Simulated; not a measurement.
# Calculated records

```
BiAs (model cell, started as NiAs type): phonons and vibrational spectra
1.0
     4.17732    0.00000    0.00000
    -2.08866    3.61766    0.00000
     0.00000    0.00000    7.41411
Bi As
2 2
Direct
  0.00000 0.00000 0.00000
  0.00000 0.00000 0.50000
  0.33333 0.66667 0.25000
  0.66667 0.33333 0.75000
# method: DFT PBE, scalar-relativistic, plane waves, PAW
# program: unnamed code
# settings of one run: cutoff 420 eV, 12×12×6 k-mesh, 2×2×2 q-mesh, Methfessel-Paxton occupations, smearing width 0.2 eV
# cost: 4 runs, 8.5 min in all on 4 threads of Arm Neoverse V2, shared host (the runs of this entry)
# notes: The structure was built from a prototype and need not be the compound’s stable phase. The program’s warnings: eigensolver not converged, phonon interpolation lacks quadrupole term and vibrations at or below zero. With no gap, or one that is small against the smearing, the frequencies hang on the k mesh and the smearing, most of all near Kohn anomalies. Spin-orbit coupling is left out, which can matter for the heavy elements here. A phonon run warned that its eigensolver left some bands unconverged in a pass. The starting cell was built on a prototype and not taken from a measurement, so the phase need not exist. [rest of the remark cut]
# space group after relaxation (within 0.01 Å): P6_3/mmc
# volume per atom: 28.0 Å³
# electronic character: no gap on this mesh
# highest optical mode at the zone centre (no LO-TO term): 150 cm⁻¹
# lowest optical zone-centre mode: -113 cm⁻¹
# lowest mode on the q mesh (acoustic modes at Γ apart): -113 cm⁻¹
# highest frequency on the path or at a solved wavevector: 159 cm⁻¹
# imaginary modes on the 2×2×2 q mesh: yes
```

[Logs are printed without paths, hosts, clocks, repeated set-up lines and the standing remarks that a program may print on its own settings, such as how far it seeks lower states.]

[Hosts, paths, dates, database ids (printed as entryN), source tags and the programs' standing remarks are cut or masked in the printed files.]
